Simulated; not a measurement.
Some values are withheld and marked by numbers in brackets.

### The black arsenene bilayer (AB) under a gate

The cell holds 8 atoms: 8 As. Cell: a = 4.392 Å, b = 3.723 Å, c = 45.823 Å, α = 90.0°, β = 90.0°, γ = 90.0°. Regions: layer 1: black arsenene, 4 atoms (4 As); layer 2: black arsenene, 4 atoms (4 As). Vacuum lies along c.

| Property | Result |
| --- | --- |
| method | plane-wave DFT, PBE-D3(BJ), built-in PAW (and 1 further level or step) |
| program | unnamed code |
| settings of one run | cutoff 420 eV, 30×38×1 k-mesh, Fermi-Dirac occupations, smearing width 0.02585 eV, 2 layers, stack black arsenene bilayer (AB), gates one, above, added electrons 0, PAW set soft 2, distance from the layer to a gate 5 Å |
| cost | 12 runs, 2.8 h in all on 4 threads of Arm Neoverse V2, shared host (the runs of this entry) |
| notes | The program’s warnings: xc potential rough in thin density. Spin-orbit coupling is left out. |
| gap with uncharged gates | none |
| gate voltage at 10×10¹³ holes per cm² | [1] |
| gate voltage at 10×10¹³ electrons per cm² | +6.57 V |
| total capacitance near 8×10¹³ holes per cm² | 2.24 µF/cm² |

**Question.** What are the withheld values?

[1] gate voltage at 10×10¹³ holes per cm² (black arsenene bilayer, AB): -7.25 V. Putting 10×10¹³ holes per cm² on the layer takes -7.25 V on the gate; how far the Fermi level moves against the bands is taken for single layers without spin and with an even electron count alone.

[Hosts, paths, dates, database ids (printed as entryN), source tags and the programs' standing remarks are cut or masked in the printed files.]

[Maps of the electrostatic potential energy from the program leave out the sawtooth potential of an applied field or a dipole correction, so their vacuum need not be flat; planar profiles and work functions include it.]
